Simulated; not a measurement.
# Calculated records

Some values are withheld and marked by numbers in brackets.

```xyz
9
Lattice="14.060 0.000 0.000 0.000 11.934 0.000 0.000 0.000 2.483" Properties=species:S:1:pos:R:3 subject="The perfect Cu wire along [110], 9 atoms a period" method="DFT PBE, plane waves, PAW; relaxation of a wire's period; PAW set soft_1 (and 1 further level or step)" program="unnamed code" settings_of_one_run="cutoff 420 eV, 1×1×32 k-mesh, Fermi-Dirac occupations, smearing width 0.05 eV, PAW set soft 1" cost="2 runs, 2.7 min in all on 4 threads of Arm Neoverse V1, shared host (the runs of this entry)" notes="Values taken over the cell’s volume include its vacuum." cell_length_pbe="2.483 Å" ballistic_conductance_by_band_crossings_a_lower_bound_pbe="[1]"
Cu    3.506    5.967    0.000
Cu    7.030    3.502    0.000
Cu    7.030    5.967    0.000
Cu   10.554    5.967    0.000
Cu    5.202    4.665    1.242
Cu    5.202    7.268    1.242
Cu    8.858    4.665    1.242
Cu    8.858    7.268    1.242
Cu    7.030    8.432    0.000
```

**Question.** What are the withheld values?

[1] ballistic conductance by band crossings, a lower bound, PBE (Cu wire along [110], 9 atoms a period): 7 G₀. Under PBE the cell's length is 2.48 Å, and the bands cross the Fermi level 7 times between Γ and Z, which gives a perfect wire at least 7 G₀ (opposite crossings within one step of the path cancel in such a count).

[Logs are printed without paths, hosts, clocks, repeated set-up lines and the standing remarks that a program may print on its own settings, such as how far it seeks lower states.]

[Hosts, paths, dates, database ids (printed as entryN), source tags and the programs' standing remarks are cut or masked in the printed files.]
